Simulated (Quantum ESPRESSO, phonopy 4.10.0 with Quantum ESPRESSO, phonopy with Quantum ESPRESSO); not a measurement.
# MoS2, 1 layer: phonons by finite displacements, part 2 of 2

How does MoS2, 1 layer vibrate?

Quantum ESPRESSO 7.5; DFT LDA, plane waves, GBRV ultrasoft pseudopotentials (first level; the others are named where they enter).

So far. Step 4 (Force constants by phonopy, Quantum ESPRESSO LDA (own …): The lowest mode on the 3×3×1 mesh, acoustic ones at Γ apart, lies at 130 cm⁻¹.

## Step 7: From forces to phonons, Quantum ESPRESSO PBEsol (own cell)

Level of this step: DFT PBEsol, plane waves, GBRV ultrasoft pseudopotentials (phonopy 4.10.0 with Quantum ESPRESSO).

File phonons.py:

```python
import numpy as np
import phonopy

ph = phonopy.load('phonopy_disp.yaml', produce_fc=False, is_nac=False)
f = np.load('forces.npy')
ph.forces = f - f.mean(axis=1, keepdims=True)
ph.produce_force_constants()
ph.symmetrize_force_constants()
ph.run_mesh([3, 3, 1], is_gamma_center=True)
for q, w, x in zip(ph.mesh.qpoints, ph.mesh.weights, ph.mesh.frequencies):
    print('q', np.round(q, 4), 'weight', w, 'THz', np.round(x, 3))
ph.run_mesh([15, 15, 1], is_gamma_center=True)
ph.run_thermal_properties(temperatures=[100, 300], cutoff_frequency=0.05)
for t, F, S, C in zip(*ph.thermal_properties.thermal_properties):
    print(f'T {t:.0f} K  F {F:.3f} kJ/mol  S {S:.3f} J/K/mol  Cv {C:.3f} J/K/mol')
```

Launch:

```
$ python phonons.py
```

Log:

```text
q [0. 0. 0.] weight 1 THz [-0.     0.     0.     8.578  8.578 11.571 11.571 12.196 14.166]
q [0.3333 0.     0.    ] weight 6 THz [ 3.855  4.127  6.402  9.085 10.055 10.607 11.215 12.164 12.351]
q [0.3333 0.3333 0.    ] weight 2 THz [ 5.418  5.548  7.037  9.708 10.094 10.103 11.322 11.515 11.871]
T 100 K  F 15.373 kJ/mol  S 13.599 J/K/mol  Cv 24.227 J/K/mol
T 300 K  F 7.520 kJ/mol  S 63.093 J/K/mol  Cv 62.495 J/K/mol
```

Worked out from the results:

- mean frequency: 294.3 cm⁻¹
- highest optical zone-centre mode (no LO-TO term): 472.5 cm⁻¹
- lowest optical zone-centre mode: 286.1 cm⁻¹
- lowest mode on the q mesh (acoustic ones at the zone centre apart): 128.6 cm⁻¹
- zero-point energy per atom: 54.72 meV
- heat capacity at 300 K: 20.87 J/(mol atoms K)
- vibrational entropy at 300 K: 21.18 J/(mol atoms K)

No LO-TO term; unit eigenvectors of the mass-weighted matrix. Modes at Γ, with each element's share of the kinetic energy:

```
mode  frequency (cm⁻¹)  Mo %  S %
   1               0.0    60   40
   2               0.0    60   40
   3               0.0    60   40
   4             286.1     0  100
   5             286.1     0  100
   6             386.0    40   60
   7             386.0    40   60
   8             406.8     0  100
   9             472.5    40   60
```

Frequencies (cm⁻¹) at each irreducible wavevector; negative means imaginary. Frequencies by wavevector:

```
  q (fractions)  star  mode 1  mode 2  mode 3  mode 4  mode 5  mode 6  mode 7  mode 8  mode 9
          0 0 0     1       0       0       0   286.1   286.1     386     386   406.8   472.5
     0.3333 0 0     6   128.6   137.7   213.6     303   335.4   353.8   374.1   405.8     412
0.3333 0.3333 0     2   180.7   185.1   234.7   323.8   336.7     337   377.7   384.1     396
```

Phonopy, no LO-TO term. Phonon branches along the path, in cm⁻¹:

```
  point  branch 1  branch 2  branch 3  branch 4  branch 5  branch 6  branch 7  branch 8  branch 9
      Γ         0         0         0       286       286       386       386       407       472
halfway        92       112       180       297       324       360       379       413       428
      M       160       169       235       310       332       354       368       391       408
halfway       173       178       229       322       330       345       378       385       402
      K       181       185       235       324       337       337       378       384       396
halfway       108       132       193       303       329       355       380       411       416
      Γ         0         0         0       286       286       386       386       407       472
```

The phonon branches as a text plot (rows in cm⁻¹):

```
    463 |******                                           *******
    443 |      ***                                      **
    423 |         ****                              ****
    404 |********************************************************
    384 |*************** ****************************************
    364 |      *******  **********                  ********
    345 |             ******************************
    325 |        *****     *****************************
    305 |    **** ***************                 **********
    285 |*********                                      *********
    266 |
    246 |
    226 |               ************************
    207 |           ****                        ****
    187 |         **               *************    **
    167 |                  ***********      ******    **
    148 |        *      ***                     ****    **
    128 |      **   ****                          ****
    108 |    **   ****                              ****  **
     89 |        ***                                  ****
     69 |   ******                                      ******
     49 |   *  **                                         ******
     30 | *****                                             ****
     10 |***                                                  ***
         Γ                   M           K                      Γ
```

The phonon density of states has structure finer than the step of the table below, so its rows give means over 20 cm⁻¹, whole bins alone (the curve runs from -10 to 497 cm⁻¹). Peaks (cm⁻¹: height): Mo 171.6: 0.0213, 229.0: 0.0217, 378.8: 0.0372, 410.6: 0.0188; S 168.5: 0.0138, 229.0: 0.0122, 334.2: 0.0722, 350.1: 0.0477, 378.8: 0.0511, 410.6: 0.0607.

Phonopy on the run's constants, 21x21x1 mesh, Gaussian sigma 3.6 cm-1. Phonon density of states against wavenumber; means over each step; values in 1/cm⁻¹/cell:

```
wavenumber (cm⁻¹)       Mo        S
                0   3.0e-4   2.0e-4
               20  0.00137   9.4e-4
               40  0.00251  0.00177
               60  0.00318  0.00232
               80  0.00413  0.00306
              100  0.00552  0.00409
              120  0.00694  0.00515
              140   0.0101  0.00732
              160   0.0181   0.0124
              180   0.0158  0.00832
              200  0.00482  0.00232
              220   0.0135  0.00728
              240  0.00558  0.00305
              260        0        0
              280   4.8e-6  0.00498
              300   1.3e-4   0.0285
              320   3.7e-4   0.0367
              340   6.7e-4   0.0480
              360  0.00414   0.0258
              380   0.0268   0.0382
              400   0.0145   0.0338
              420  0.00716   0.0195
              440  0.00222  0.00320
              460  0.00181  0.00268
              480   2.8e-4   4.2e-4
```

Harmonic thermodynamic functions per atom, summed by phonopy over a mesh off the zone centre; melting is ignored. Thermodynamic functions:

```
T (K)  F_vib (meV/atom)  S (J/mol-atom/K)  C_V (J/mol-atom/K)
    0             54.72                 0                   0
   50              54.5             1.274               2.492
  100             53.03             4.643               8.113
  200              43.7             13.42               17.12
  300             25.63             21.18               20.87
  400              0.32             27.44               22.51
  500            -30.86             32.56               23.34
  600            -66.89             36.86               23.81
  700            -107.1             40.55                24.1
  800            -150.8             43.79                24.3
  900            -197.7             46.66               24.43
 1000            -247.4             49.24               24.53
```

The highest optical mode at Γ goes from 478 cm⁻¹ in the first level to 473 cm⁻¹, in a cell 1.3 % larger, which alone would push it that way.

## Step 8: The two compared: Quantum ESPRESSO LDA GBRV ultrasoft 40 (own cell) and Quantum ESPRESSO PBEsol GBRV ultrasoft 40 (own cell)

Modes are matched by rank at each shared wavevector, so modes of unlike symmetry can be paired where their order differs.

Worked out from the results:

* root-mean-square difference: 5.08 cm⁻¹
* largest difference: 7.65 cm⁻¹
* root-mean-square difference on the path: 4.8 cm⁻¹
* largest difference on the path: 7.7 cm⁻¹

The 12 of 24 modes that differ most. Frequencies side by side:

```
q (reciprocal lattice)  mode  Quantum ESPRESSO LDA GBRV ultrasoft 40 (own cell) (cm⁻¹)  Quantum ESPRESSO PBEsol GBRV ultrasoft 40 (own cell) (cm⁻¹)
                 0 0 0     6                                                     392.6                                                          386
                 0 0 0     7                                                     392.6                                                          386
                 0 0 0     8                                                     411.9                                                        406.8
                 0 0 0     9                                                     478.1                                                        472.5
            0.3333 0 0     6                                                     358.8                                                        353.8
            0.3333 0 0     7                                                     380.2                                                        374.1
            0.3333 0 0     8                                                       412                                                        405.8
            0.3333 0 0     9                                                     418.6                                                          412
       0.3333 0.3333 0     4                                                     329.5                                                        323.8
       0.3333 0.3333 0     7                                                     384.2                                                        377.7
       0.3333 0.3333 0     8                                                     391.8                                                        384.1
       0.3333 0.3333 0     9                                                     402.9                                                          396
```

Lines: Quantum ESPRESSO LDA GBRV ultrasoft 40 (own cell). Phonon branches along the path, in cm⁻¹:

```
  point  branch 1  branch 2  branch 3  branch 4  branch 5  branch 6  branch 7  branch 8  branch 9
      Γ         0         0         0       290       290       393       393       412       478
halfway        93       113       182       301       329       366       385       419       434
      M       162       170       238       314       337       358       374       397       416
halfway       174       180       232       327       335       350       384       391       409
      K       181       188       237       330       341       342       384       392       403
halfway       110       134       195       307       334       360       386       417       422
      Γ         0         0         0       290       290       393       393       412       478
```

The same for Quantum ESPRESSO PBEsol GBRV ultrasoft 40 (own cell):

```
point  branch 1  branch 2  branch 3  branch 4  branch 5  branch 6  branch 7  branch 8  branch 9
    Γ         0         0         0       286       286       386       386       407       472
    M       160       169       235       310       332       354       368       391       408
    K       181       185       235       324       337       337       378       384       396
    Γ         0         0         0       286       286       386       386       407       472
```

The first set of phonon branches as a text plot (rows in cm⁻¹):

```
    468 |******                                           *******
    448 |      ***                                      **
    428 |        *******                            ******
    408 |********     ********************************    *******
    388 |***************   **************************************
    369 |      ******************                   ******
    349 |             ******************************
    329 |        *****     ***********************  ****
    309 |    **** ***************                 **********
    289 |*********                                      *********
    269 |
    249 |
    229 |               ************************
    209 |           ****                        ****
    189 |         **               *************    **
    169 |                  ************   ********    **
    149 |        *    *****                     ****    **
    129 |      **   ****                          ****
    110 |    **   ****                              ****  **
     90 |      *****                                  ****
     70 |   ***  *                                      ******
     50 |   *  **                                         ******
     30 | *****                                             ****
     10 |***                                                  ***
         Γ                   M           K                      Γ
```

Differences on the mesh leave out the acoustic modes at Γ and count each listed wavevector once.

The largest difference on the solved modes is 7.7 cm⁻¹, 1.6 % of the first level's highest frequency, between 392 and 384 cm⁻¹ as paired by rank.

## Step 9: All levels side by side

Results and cost are set side by side.

No LO-TO term in any row. Ladder, by row:

```
                                               level  volume (Å³/atom)  highest (cm⁻¹)  mean (cm⁻¹)  softest on the mesh (cm⁻¹)  zero-point energy (eV/cell)  CPU time (s)  supercell
   Quantum ESPRESSO LDA GBRV ultrasoft 40 (own cell)             50.94           478.1        298.7                       129.9                       0.1666          8533      3x3x1
Quantum ESPRESSO PBEsol GBRV ultrasoft 40 (own cell)             51.59           472.5        294.3                       128.6                       0.1642          7872      3x3x1
```

The highest mode spans 472.5 to 478.1 cm⁻¹ over the rows.

## Step 10: Summary of results

```json
{
  "space group after relaxation": "P-6m2",
  "highest optical zone-centre mode (no LO-TO term) (first level)": "478.1 cm⁻¹",
  "lowest mode on the q mesh (acoustic ones at the zone centre apart) (first level)": "129.9 cm⁻¹",
  "zero-point energy per atom (first level)": "55.5 meV",
  "heat capacity at 300 K (first level)": "20.8 J/(mol atoms K)",
  "highest frequency, Quantum ESPRESSO LDA GBRV ultrasoft 40 (own cell)": "478.1 cm⁻¹",
  "highest frequency, Quantum ESPRESSO PBEsol GBRV ultrasoft 40 (own cell)": "472.5 cm⁻¹"
}
```

In words: Each in its own relaxed cell, Quantum ESPRESSO PBEsol GBRV ultrasoft 40 misses Quantum ESPRESSO LDA GBRV ultrasoft 40 by 1.1 % of its highest frequency (root mean square). With Quantum ESPRESSO LDA, MoS2 is stable on the wavevectors solved, and its spectrum reaches 478 cm⁻¹. Where modes are paired by rank, a crossing of modes can hide larger changes than these shares show. These are harmonic frequencies at zero temperature: anharmonic shifts and linewidths and thermal expansion are left out. The sheet is repeated along c with vacuum between and no cut of the Coulomb interaction; the bending branch near Γ is rough. The cell holds a single layer. Volumes include the vacuum, so their changes are changes of area.

Measured cost of this study's runs, whether or not they are used above (Quantum ESPRESSO, MoS2), all on 4 threads of Arm Neoverse V2, shared host:

| run | level | atoms | k-mesh | supercell | wall time |
| --- | --- | --- | --- | --- | --- |
| relax cell and atoms | LDA | 3 | 9×9×1 | – | 1.9 min |
| forces on displaced supercells | LDA | 3 in the unit cell | 3×3×1 | 3×3×1 | 34 min |
| forces on displaced supercells | PBEsol | 3 in the unit cell | 3×3×1 | 3×3×1 | 31 min |

[Host names and launcher messages were left out of these logs when they were recorded.]

[Logs are printed without paths, hosts, clocks, repeated set-up lines and the standing remarks that a program may print on its own settings, such as how far it seeks lower states.]

[Hosts, paths, dates, database ids (printed as entryN), source tags and the programs' standing remarks are cut or masked in the printed files.]
